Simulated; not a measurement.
# Rh(100) / 5.5 Å vacuum / Pd(100): current against voltage

How does Rh(100) / 5.5 Å vacuum / Pd(100) conduct as the bias rises, and where does the voltage fall?

Method: plane-wave DFT, PBEsol, PAW files; density and current solved under bias between two reservoirs (Landauer), atoms on ideal sites; PAW set soft_1.

### 1. The structure

The cell holds 25 atoms: 13 Rh and 12 Pd. Its edges and angles: a = 2.689 Å, b = 2.689 Å, c = 64.699 Å, α = 90.0°, β = 90.0°, γ = 90.0°. It derives from Rh and Pd. Regions: left lead, 13 atoms (13 Rh); right lead, 12 atoms (12 Pd). Vacuum lies along c.

### 2. Under bias

The density is solved on a 7×7 mesh with one point along the slab's normal, since vacuum closes the cell; the transmission takes a finer 16×16 mesh, because tunnelling weighs small parts of the zone. The current is taken at 300 K, and the energy step of 0.036 eV resolves that Fermi function; the density is filled with the wider smearing of 0.1 eV, which the coarser mesh needs. The outer part of each lead acts as a reservoir. Both signs of the bias are run because the two electrodes differ.

File input.yaml:

```yaml
crystal:
  lattice:
    - [2.6891977995, 0.0, 0.0]
    - [0.0, 2.6891977995, 0.0]
    - [0.0, 0.0, 64.6990603473]
  atoms:
    - { symbol: Rh, position: [0.0, 0.0, 0.1081932251] }
    - { symbol: Rh, position: [0.5, 0.5, 0.1375839147] }
    - { symbol: Rh, position: [0.0, 0.0, 0.1669746043] }
    - { symbol: Rh, position: [0.5, 0.5, 0.1963652939] }
    - { symbol: Rh, position: [0.0, 0.0, 0.2257559835] }
    - { symbol: Rh, position: [0.5, 0.5, 0.2551466731] }
    - { symbol: Rh, position: [0.0, 0.0, 0.2845373627] }
    - { symbol: Rh, position: [0.5, 0.5, 0.3139280523] }
    - { symbol: Rh, position: [0.0, 0.0, 0.3433187419] }
    - { symbol: Rh, position: [0.5, 0.5, 0.3727094315] }
    - { symbol: Rh, position: [0.0, 0.0, 0.4021001211] }
    - { symbol: Rh, position: [0.5, 0.5, 0.4314908107] }
    - { symbol: Rh, position: [0.0, 0.0, 0.4608815003] }
    - { symbol: Pd, position: [0.0, 0.0, 0.5458904629] }
    - { symbol: Pd, position: [0.5, 0.5, 0.5773374003] }
    - { symbol: Pd, position: [0.0, 0.0, 0.6087843378] }
    - { symbol: Pd, position: [0.5, 0.5, 0.6402312752] }
    - { symbol: Pd, position: [0.0, 0.0, 0.6716782127] }
    - { symbol: Pd, position: [0.5, 0.5, 0.7031251502] }
    - { symbol: Pd, position: [0.0, 0.0, 0.7345720876] }
    - { symbol: Pd, position: [0.5, 0.5, 0.7660190251] }
    - { symbol: Pd, position: [0.0, 0.0, 0.7974659625] }
    - { symbol: Pd, position: [0.5, 0.5, 0.8289129] }
    - { symbol: Pd, position: [0.0, 0.0, 0.8603598374] }
    - { symbol: Pd, position: [0.5, 0.5, 0.8918067749] }
kpoints:
  mp_grid: { grid: [7, 7, 1] }
hamiltonian:
  xc: pbesol
  pseudopotentials: { kind: paw, paw: { folder: soft_1 }, xc_functional: pbe }
scf:
  occupations: { method: fermi_dirac, width: 0.1 }
  max_iter: 80
output:
  current_voltage:
    leads: [[5, 7], [18, 20]]
    bias: [0.8, -0.8, 1.6, -1.6]
    kmesh: [16, 16]
    de: 0.036
    electrode_ends: [12, 13]
  write_potential: true
  write_density: true
  volumetric_format: npy
  elf: true
```

Run with:

```
dft run input.yaml --threads 4 --pin off --max-ram 15360MiB --backend cpu --events-out ev --progress --plain --runs-dir out
```

Numbers of over 12 decimals in the logs are rounded to 6 here.

Log:

```text
Engine: dft, x86_64-unknown-linux-gnu
Pseudopotentials: kind: paw
Pseudopotential: Rh, paw, valence charge 17, recommended cutoff 420 eV (normal), soft_1/Rh.paw
Pseudopotential: Pd, paw, valence charge 18, recommended cutoff 420 eV (normal), soft_1/Pd.paw
Functional definition: PBEsol
  exchange = pbesol_x
  correlation = pbesol_c
Crystal: 25 atoms, lattice volume = 467.890 Å³
Basis set: ecut = 420 eV, 9253 PW (Γ)
Bands: 263, of which v1, the nominal top of the filled ones, is band 219 counted from 1 (218 counted from 0)
Symmetry: 8 space group operations
Space group: P4mm (ITA 99), of the structure as read, at distance tolerance 7.8e-5 Å
k-points: 10 of 49
Non-local potential: Rh, projectors of the file, l = 0: 3, l = 1: 2, l = 2: 2, l = 3: 1
Non-local potential: Pd, projectors of the file, l = 0: 2, l = 1: 2, l = 2: 2, l = 3: 1
PAW form: soft (Blöchl's): semilocal exchange-correlation on the pseudo side does not see the compensation charge
PAW frozen core: Rh, regenerated for the run's functional, and the local potential with it (the file was generated under x = pbe(κ = 0.804, μ = 0.219515), c = pbe(β = 0.066725))
PAW frozen core: Pd, regenerated for the run's functional, and the local potential with it (the file was generated under x = pbe(κ = 0.804, μ = 0.219515), c = pbe(β = 0.066725))
PAW one-centre angular grid: Rh, 590 points (default); XC on 64 Gauss nodes
PAW one-centre angular grid: Pd, 590 points (default); XC on 64 Gauss nodes
Initial wavefunctions: pseudopotential atomic-orbital guess
Functional: x = pbesol(κ = 0.804, μ = 0.123457), c = pbesol(β = 0.046)
SCF iter   1: F=—  HF=-165352.143454 eV  |F-HF|=—  |Δ(HF+E_count)|=         —  Δρ=2.78e-1  dr2=6.00e4  ethr=3.10e-3  ⟨swp⟩=6.0  Hψ=10378  notcnv=0  defer=48
preconditioner: auto → LDOS  [metal: Δε(μ)=0.015 eV  Ē_g=7.286 eV  σ=0.100 eV  W_gap=0.04  n_scr=162 (ndim 8)  ℏωp=26.4 eV  f_vac=0.219  D(μ)=23.49/eV (n_scr^D=218)  β→1.0]
SCF iter   2: F=—  HF=-165384.227251 eV  |F-HF|=—  |Δ(HF+E_count)|=    3.21e1  Δρ=2.50e-1  dr2=3.85e4  ethr=3.10e-3  ⟨swp⟩=3.5  Hψ=7080  notcnv=0  defer=131
SCF iter   3: F=—  HF=-165300.410023 eV  |F-HF|=—  |Δ(HF+E_count)|=    8.38e1  Δρ=1.07e-1  dr2=1.07e4  ethr=3.10e-3  ⟨swp⟩=3.6  Hψ=6901  notcnv=0  defer=115
SCF iter   4: F=—  HF=-165286.695304 eV  |F-HF|=—  |Δ(HF+E_count)|=    1.37e1  Δρ=6.99e-2  dr2=4.12e3  ethr=3.10e-3  ⟨swp⟩=2.3  Hψ=4056  notcnv=0  defer=157
SCF iter   5: F=—  HF=-165282.129461 eV  |F-HF|=—  |Δ(HF+E_count)|=    4.57e0  Δρ=4.74e-2  dr2=1.61e3  ethr=3.10e-3  ⟨swp⟩=2.2  Hψ=3232  notcnv=0  defer=176
SCF iter   6: F=—  HF=-165281.282890 eV  |F-HF|=—  |Δ(HF+E_count)|=   8.47e-1  Δρ=8.02e-3  dr2=3.16e0  ethr=3.10e-3  ⟨swp⟩=1.4  Hψ=2770  notcnv=0  defer=173
SCF iter   7: F=—  HF=-165281.465220 eV  |F-HF|=—  |Δ(HF+E_count)|=   1.82e-1  Δρ=2.06e-2  dr2=4.07e2  ethr=7.24e-4  ⟨swp⟩=1.6  Hψ=2878  notcnv=0  defer=171  recentre
SCF iter   8: F=—  HF=-165281.251451 eV  |F-HF|=—  |Δ(HF+E_count)|=   2.14e-1  Δρ=2.57e-3  dr2=4.30e0  ethr=7.24e-4  ⟨swp⟩=1.4  Hψ=2903  notcnv=0  defer=171
SCF iter   9: F=—  HF=-165281.248169 eV  |F-HF|=—  |Δ(HF+E_count)|=   3.28e-3  Δρ=9.59e-4  dr2=3.54e-1  ethr=7.24e-4  ⟨swp⟩=1.6  Hψ=2645  notcnv=0  defer=171
SCF iter  10: F=—  HF=-165281.244066 eV  |F-HF|=—  |Δ(HF+E_count)|=   4.10e-3  Δρ=3.38e-4  dr2=2.19e-2  ethr=8.11e-5  ⟨swp⟩=1.8  Hψ=3291  notcnv=0  defer=171
SCF iter  11: F=—  HF=-165281.243819 eV  |F-HF|=—  |Δ(HF+E_count)|=   2.47e-4  Δρ=1.63e-4  dr2=4.41e-4  ethr=5.01e-6  ⟨swp⟩=1.4  Hψ=2757  notcnv=0  defer=171
SCF iter  12: F=—  HF=-165281.243783 eV  |F-HF|=—  |Δ(HF+E_count)|=   3.60e-5  Δρ=1.15e-4  dr2=6.53e-3  ethr=1.01e-7  ⟨swp⟩=1.9  Hψ=2861  notcnv=0  defer=171
SCF iter  13: F=—  HF=-165281.243788 eV  |F-HF|=—  |Δ(HF+E_count)|=   5.22e-6  Δρ=6.56e-5  dr2=2.71e-3  ethr=1.01e-7  ⟨swp⟩=1.0  Hψ=2459  notcnv=0  defer=171
SCF iter  14: F=—  HF=-165281.243799 eV  |F-HF|=—  |Δ(HF+E_count)|=   1.13e-5  Δρ=2.40e-5  dr2=3.00e-4  ethr=1.01e-7  ⟨swp⟩=1.0  Hψ=2459  notcnv=0  defer=171
SCF iter  15: F=—  HF=-165281.243798 eV  |F-HF|=—  |Δ(HF+E_count)|=   1.67e-6  Δρ=5.25e-6  dr2=3.28e-6  ethr=6.87e-8  ⟨swp⟩=1.0  Hψ=2459  notcnv=0  defer=171
SCF iter  16: F=—  HF=-165281.244192 eV  |F-HF|=—  |Δ(HF+E_count)|=   3.94e-4  Δρ=3.10e-6  dr2=1.11e-7  ethr=7.52e-10  ⟨swp⟩=2.1  Hψ=3466  notcnv=0  defer=171
SCF iter  17: F=-165281.244192 eV  HF=-165281.244192 eV  |F-HF|=1.54e-8  |Δ(HF+E_count)|=   4.63e-9  Δρ=1.10e-6  dr2=1.61e-8  ethr=2.29e-11  ⟨swp⟩=13.3  Hψ=8668  notcnv=0
SCF 1 converged in 17 iterations: F = -165281.244192 eV  dr2 = 1.61e-8
  greatest PAW one-centre occupation: 0.999 electrons in one spin orbital (limit 2), on the Rh atom at site 2 (counted from 0), in its partial waves of l = 0
bias +0 V, iteration  1: dr2 5.20e-1 eV, mean Fermi level 14.6393 eV
bias +0 V, iteration  2: dr2 1.55e-2 eV, mean Fermi level 14.6402 eV
bias +0 V, iteration  3: dr2 7.31e-3 eV, mean Fermi level 14.6399 eV
bias +0 V, iteration  4: dr2 1.51e-3 eV, mean Fermi level 14.6414 eV
bias +0 V, iteration  5: dr2 5.28e-4 eV, mean Fermi level 14.6413 eV
bias +0 V, iteration  6: dr2 1.08e-4 eV, mean Fermi level 14.6412 eV
bias +0 V, iteration  7: dr2 2.61e-5 eV, mean Fermi level 14.6411 eV
bias +0 V, iteration  8: dr2 6.77e-6 eV, mean Fermi level 14.6411 eV
bias +0 V, iteration  9: dr2 7.09e-7 eV, mean Fermi level 14.6411 eV
bias +0 V, iteration 10: dr2 2.32e-7 eV, mean Fermi level 14.6411 eV
bias +0 V, iteration 11: dr2 5.86e-8 eV, mean Fermi level 14.6411 eV
bias +0.8 V, iteration  1: dr2 8.40e3 eV, mean Fermi level 14.6901 eV
bias +0.8 V, iteration  2: dr2 2.40e2 eV, mean Fermi level 14.6960 eV
bias +0.8 V, iteration  3: dr2 2.52e1 eV, mean Fermi level 14.6350 eV
bias +0.8 V, iteration  4: dr2 2.58e0 eV, mean Fermi level 14.6394 eV
bias +0.8 V, iteration  5: dr2 4.37e-1 eV, mean Fermi level 14.6368 eV
bias +0.8 V, iteration  6: dr2 1.96e-2 eV, mean Fermi level 14.6366 eV
bias +0.8 V, iteration  7: dr2 4.15e-3 eV, mean Fermi level 14.6369 eV
bias +0.8 V, iteration  8: dr2 1.86e-3 eV, mean Fermi level 14.6369 eV
bias +0.8 V, iteration  9: dr2 5.08e-4 eV, mean Fermi level 14.6369 eV
bias +0.8 V, iteration 10: dr2 3.86e-5 eV, mean Fermi level 14.6369 eV
bias +0.8 V, iteration 11: dr2 2.79e-6 eV, mean Fermi level 14.6368 eV
bias +0.8 V, iteration 12: dr2 4.45e-5 eV, mean Fermi level 14.6368 eV
bias +0.8 V, iteration 13: dr2 1.83e-6 eV, mean Fermi level 14.6368 eV
[...]
bias -1.6 V, iteration  4: dr2 4.26e-4 eV, mean Fermi level 14.6497 eV
bias -1.6 V, iteration  5: dr2 4.61e-5 eV, mean Fermi level 14.6493 eV
bias -1.6 V, iteration  6: dr2 5.10e-5 eV, mean Fermi level 14.6493 eV
bias -1.6 V, iteration  7: dr2 6.70e-6 eV, mean Fermi level 14.6494 eV
bias -1.6 V, iteration  8: dr2 1.32e-6 eV, mean Fermi level 14.6493 eV
bias -1.6 V, iteration  9: dr2 3.16e-7 eV, mean Fermi level 14.6493 eV
bias -1.6 V, iteration 10: dr2 1.15e-7 eV, mean Fermi level 14.6493 eV
bias -1.6 V, iteration 11: dr2 1.96e-8 eV, mean Fermi level 14.6493 eV
transmission: 190 of 1890 steps passed
transmission: 378 of 1890 steps passed
[...]
transmission: 1890 of 1890 steps passed
WARN: The output density's exchange-correlation potential varies sharply where the density is thin. Do not read a vacuum level from v_tot or v_xc, or from such a field of the output density. On a cell that repeats whose density bears no net charge and no dipole along the vacuum's axis use v_es (v_loc + v_h of the components); under efield.dipole_correction with no amplitude use v_es + v_field, which holds any externa [...]
SCF converged after 17 iterations
Free energy (F): -165281.244192 eV
Harris-Foulkes:  -165281.244192 eV  (|F-HF|=1.54e-8)
Internal energy: -165279.958311 eV  (E = F + TS)
E sigma→0 (E₀):  -165280.601252 eV
Entropy (-TS):   -1.285881 eV (-51.435 meV/atom)
Fermi energy:    14.636050 eV
--- Per-component energies (eV) ---
  E_band       = -5536.670067
  E_kinetic    = 12353.438557
  E_local      = -752861.767788  (includes V_loc(G=0)·N_el)
  E_nonlocal   = 8377.551844
  E_hartree    = 370424.893357
  E_xc         = -4253.603700
  E_vxc        = -5372.440414  (∫ρ·V_xc dr)
  E_paw        = -90964.204177  (= ΣΔE_a)
  E_vpaw       = -8883.246648  (= ΣTr[D̂ρ^β])
  E_aug_tail   = 0.003766  (compensation charges beyond the density's cutoff)
  E_ewald      = 291636.508922
  E_core_change = 7.220909  (= ΣΔE_core)
  E_smearing   = -1.285881  (= −TS)
  E_closure    = -0.000000  (closes the sum)
  Σ components = -165281.244192   (vs F -165281.244192, Δ=0.00e0)
--- Band table (eV; the first three rows and the last of 10) ---
  k-point 0: bands = [... 215 lower, 14.3241, 14.3241, 14.3873, 14.4884, 14.5024, 14.5396, 14.5396, 14.5639, ... 40 higher]
  k-point 1: bands = [... 215 lower, 14.0916, 14.1240, 14.1763, 14.2488, 14.2555, 14.2560, 14.2709, 14.3448, ... 40 higher]
  k-point 2: bands = [... 215 lower, 14.1684, 14.1922, 14.2765, 14.2929, 14.3523, 14.3975, 14.4277, 14.4477, ... 40 higher]
  k-point 9: bands = [... 215 lower, 15.2945, 15.2981, 15.3007, 15.3062, 15.3108, 15.3327, 15.3893, 15.5147, ... 40 higher]
--- Current–voltage curve ---
  leads      : [5, 7] from 7.00 to 29.82 and [18, 20] from 35.32 to 57.70 Å, reservoirs outside 21.52 and 43.46
  electrodes : end at 29.82 and 35.32 Å
  density    : 302 bands, filled at a thermal energy of 1.000e-1 eV; current at 300 K
  bias (V)   current (A)   every other point   every other energy   edges, levels   drop (V)   electrons moved   misfit (meV)   iterations
        +0      0.0000e0            0.0000e0             0.0000e0        0.0000e0     +0.000            0.00e0           62.1   11
      +0.8     2.0303e-6           2.0976e-6            2.0196e-6       1.8229e-8     +0.791           1.16e-2           63.9   16
      -0.8    -1.9675e-6          -1.8624e-6           -1.9655e-6       2.6955e-7     -0.792          -1.19e-2           64.1   10
      +1.6     3.8127e-6           3.8632e-6            3.7991e-6       2.6729e-8     +1.581           2.33e-2           64.5   14
      -1.6    -3.4555e-6          -3.3569e-6           -3.4455e-6       2.7997e-8     -1.583          -2.37e-2           65.8   11
  At 0 V the conductance is 2.2689e-6 S, 3.1374e13 S/m².
```

Wall time 18 min (4 threads of Intel Xeon Platinum 8488C (Sapphire Rapids), shared host); peak memory 3.7 GiB; 57 min of CPU time.

The column dr2 measures how far the density is from self-consistency, as an energy; F and HF (Harris–Foulkes) agree once it is small.

This step gave:

```yaml
free_energy: -165281.2442 eV
energy_at_zero_smearing: -165280.6013 eV
fermi_energy: 14.64 eV
conductance_at_0_v: 3.14e13 S/m²
conductance_at_0_v_per_cell: 0.02928 G₀
current_at_0p8_v: 2.03e-6 A
voltage_drop_at_0p8_v: 0.7909 V
current_at_minus_0p8_v: -1.97e-6 A
voltage_drop_at_minus_0p8_v: -0.7916 V
current_at_1p6_v: 3.81e-6 A
voltage_drop_at_1p6_v: 1.581 V
current_at_minus_1p6_v: -3.46e-6 A
voltage_drop_at_minus_1p6_v: -1.583 V
cell_area: 7.232 Å²
i_v_at_the_lowest_positive_bias_per_cell: 0.03275 G₀
```

Cell area 7.232 Å². Table of current through one cell, I by bias:

| bias (V) | current through one cell, I (μA) |
| --- | --- |
| -1.60 | -3.46 |
| -0.80 | -1.97 |
| 0.00 | 0 |
| 0.80 | 2.03 |
| 1.60 | 3.81 |

Curves for up to five of the biases; the window between the two Fermi levels is ±V/2. Table of transmission per spin, zone mean by energy, zero at the mean Fermi level; read off at these points:

| energy (eV) | 0 V | 0.8 V | -0.8 V | 1.6 V | -1.6 V |
| --- | --- | --- | --- | --- | --- |
| -1.080 | - | - | - | 0.00685 | 0.0113 |
| -0.972 | - | - | - | 0.00555 | 0.0141 |
| -0.864 | - | - | - | 0.0128 | 0.0195 |
| -0.756 | - | - | - | 0.0153 | 0.0167 |
| -0.648 | - | 0.0213 | 0.0317 | 0.0195 | 0.0193 |
| -0.540 | - | 0.0298 | 0.0403 | 0.0204 | 0.0189 |
| -0.432 | - | 0.0299 | 0.0310 | 0.0245 | 0.0199 |
| -0.324 | - | 0.0258 | 0.0356 | 0.0220 | 0.0230 |
| -0.216 | 0.0297 | 0.0390 | 0.0330 | 0.0229 | 0.0279 |
| -0.144 | 0.0373 | 0.0301 | 0.0326 | 0.0281 | 0.0316 |
| -0.108 | 0.0357 | 0.0308 | 0.0340 | 0.0276 | 0.0383 |
| 0.000 | 0.0286 | 0.0346 | 0.0363 | 0.0360 | 0.0315 |
| 0.072 | 0.0307 | 0.0321 | 0.0308 | 0.0341 | 0.0288 |
| 0.108 | 0.0289 | 0.0302 | 0.0314 | 0.0377 | 0.0310 |
| 0.216 | 0.0274 | 0.0304 | 0.0280 | 0.0344 | 0.0308 |
| 0.324 | - | 0.0315 | 0.0266 | 0.0398 | 0.0309 |
| 0.432 | - | 0.0320 | 0.0272 | 0.0411 | 0.0325 |
| 0.540 | - | 0.0324 | 0.0274 | 0.0396 | 0.0301 |
| 0.648 | - | 0.0316 | 0.0278 | 0.0420 | 0.0362 |
| 0.756 | - | - | - | 0.0388 | 0.0303 |
| 0.864 | - | - | - | 0.0428 | 0.0329 |
| 0.972 | - | - | - | 0.0432 | 0.0339 |
| 1.080 | - | - | - | 0.0406 | 0.0345 |

Open channels of the leads at 0 V, zone mean against energy, zero at the Fermi level:

| energy (eV) | channels left | channels right |
| --- | --- | --- |
| -0.288 | 1.92 | 2.30 |
| -0.252 | 1.94 | 2.23 |
| -0.216 | 1.98 | 2.09 |
| -0.180 | 2.08 | 2.05 |
| -0.144 | 2.11 | 1.89 |
| -0.108 | 2.23 | 1.85 |
| -0.072 | 2.23 | 1.77 |
| -0.036 | 2.23 | 1.68 |
| 0.000 | 2.33 | 1.55 |
| 0.036 | 2.25 | 1.17 |
| 0.072 | 2.25 | 0.996 |
| 0.108 | 2.30 | 0.824 |
| 0.144 | 2.25 | 0.840 |
| 0.180 | 2.23 | 0.730 |
| 0.216 | 2.36 | 0.684 |
| 0.252 | 2.42 | 0.676 |
| 0.288 | 2.42 | 0.754 |

Table of Hartree potential energy less that at 0 V, planar mean by z:

| z (Å) | 0.8 V (eV) | -0.8 V (eV) | 1.6 V (eV) | -1.6 V (eV) |
| --- | --- | --- | --- | --- |
| 0 | 0.00476 | 0.00133 | 0.0065 | 0.00338 |
| 5 | 0.362 | -0.358 | 0.725 | -0.717 |
| 10 | 0.395 | -0.397 | 0.792 | -0.792 |
| 15 | 0.394 | -0.394 | 0.788 | -0.788 |
| 20 | 0.390 | -0.391 | 0.780 | -0.784 |
| 25 | 0.387 | -0.392 | 0.775 | -0.785 |
| 30 | 0.393 | -0.396 | 0.787 | -0.794 |
| 35 | -0.404 | 0.403 | -0.809 | 0.805 |
| 40 | -0.401 | 0.401 | -0.803 | 0.801 |
| 45 | -0.403 | 0.399 | -0.805 | 0.797 |
| 50 | -0.402 | 0.402 | -0.805 | 0.806 |
| 55 | -0.404 | 0.403 | -0.807 | 0.807 |
| 60 | -0.337 | 0.343 | -0.679 | 0.687 |

ELF in the ca plane at fractional y = 0.000, with atoms of Rh and Pd within 0.2 Å of it. It is the smooth field of the valence electrons, not physical close to the nuclei.

Ten even steps from '0' (0.00) to '9' (0.75), each cell a mean:
```
23699852222258997421000001255335422222453354
33467533322336775211000001235554322222345553
33334333333323443211000001123433222222233432
33333333333333333321000001122222222222222222
33333233333332333221000001122332222222223322
33356433333334664211000001134544222222245542
23688742222347886311000001245445322222354454
23799952222258998421000001255335422122453355
```
Columns run along c (16.0 Å, from fractional 0.38 to 0.63 of the cell), rows up along a (2.7 Å). Atoms in or near the plane, at fractional coordinates: Rh at (0.40, 0.00), Rh at (0.46, 0.00), Pd at (0.55, 0.00), Pd at (0.61, 0.00).

Valence density in the ca plane at fractional y = 0.000, with atoms of Rh and Pd within 0.2 Å of it. It is the smooth field of the valence electrons, not physical close to the nuclei.

Ten even steps from '0' (0 e/Å³) to '9' (15 e/Å³), each cell a mean:
```
00267410000014762000000000004873000000037840
00023100000001320000000000001331000000013310
00000000000000000000000000000000000000000000
00000000000000000000000000000000000000000000
00000000000000000000000000000000000000000000
00011100000001110000000000000110000000001100
00145300000003541000000000003652000000025630
00279510000015873000000000005994000000049951
```
Columns run along c (16.0 Å, from fractional 0.38 to 0.63 of the cell), rows up along a (2.7 Å). Atoms in or near the plane, at fractional coordinates: Rh at (0.40, 0.00), Rh at (0.46, 0.00), Pd at (0.55, 0.00), Pd at (0.61, 0.00).

Electrostatic potential energy in the ca plane at fractional y = 0.000, with atoms of Rh and Pd within 0.2 Å of it. With pseudopotentials it is smooth inside the atoms' cores, unlike the true potential.

Ten even steps from '0' (-60 eV) to '9' (20 eV), each cell a mean:
```
98300169999961003899999999973014899999841037
98632479999974236899999999985446899999864458
99877899999998778999999999998778999999987789
99999999999999999999999999999999999999999999
99988899999998889999999999999889999999998899
99754689999986457999999999997557999999975578
98410269999962014899999999974225899999842247
97300058999951003799999999962003799999730026
```
Columns run along c (16.0 Å, from fractional 0.38 to 0.63 of the cell; values clipped at the 3rd and 97th percentile), rows up along a (2.7 Å). Atoms in or near the plane, at fractional coordinates: Rh at (0.40, 0.00), Rh at (0.46, 0.00), Pd at (0.55, 0.00), Pd at (0.61, 0.00).

The biased cycles converged, and the potential of a lead differs from one period to the next by at most 66 meV, more than the few hundredths of an eV wanted.

By hand: at 1.6 V the transmission averages 0.0302 per spin between −V/2 and V/2, so I ≈ G0 T V = 7.748×10⁻⁵ S × 0.0302 × 1.6 V = 3.7e-6 A, against 3.8e-6 A from the program's sum.

### 3. Differences of the sweep

This step: plane-wave DFT, PBEsol, PAW files; density and current solved under bias between two reservoirs (Landauer), differences of the sweep; PAW set soft_1.

The dI/dV by differences by bias:

| bias (V) | dI/dV by differences (G0 a cell) |
| --- | --- |
| -1.200 | 0.0240 |
| -0.400 | 0.0317 |
| 0.400 | 0.0328 |
| 1.200 | 0.0288 |

Rectification, by row:

| \|V\| (V) | I(+V) / \|I(-V)\| |
| --- | --- |
| 0.8 | 1.032 |
| 1.6 | 1.103 |

### 4. Results

```json
{"conductance at 0 V": "3.1e13 S/m²", "current density at -1.6 V": "-4.78e13 A/m²", "current density at -0.8 V": "-2.72e13 A/m²", "current density at 0.8 V": "2.81e13 A/m²", "current density at 1.6 V": "5.27e13 A/m²", "voltage drop at 1.6 V": "1.58 V"}
```

The junction passes 5.3e13 A/m² at 1.6 V and has a conductance of 3.1e13 S/m² at 0 V. With 0.029 G0 per surface cell the junction is in the tunnelling regime. 98.8 % of the bias falls between the cuts in the two leads at 1.6 V, the rest at the reservoirs. From 0.8 to 1.6 V in size, I/V changes by a factor of 0.94 on the positive branch (near linear) and 0.88 on the negative one (near linear). At ±1.6 V the current is 1.1 times larger when the lower lead has the higher Fermi level, and the half mesh gives the same sense (1.2). The leads' potential fails to repeat by up to 66 meV, more than the few hundredths of an eV wanted. On every other k-point the current differs by up to 5.3 % (at -0.8 V), a sign, though no proof, that the mesh serves. Pd(100) is compressed by 2.2 % in plane to fit Rh(100), at its own atomic volume.

[Logs are printed without paths, hosts, clocks, repeated set-up lines and the standing remarks that a program may print on its own settings, such as how far it seeks lower states.]

[Hosts, paths, dates, database ids (printed as entryN), source tags and the programs' standing remarks are cut or masked in the printed files.]
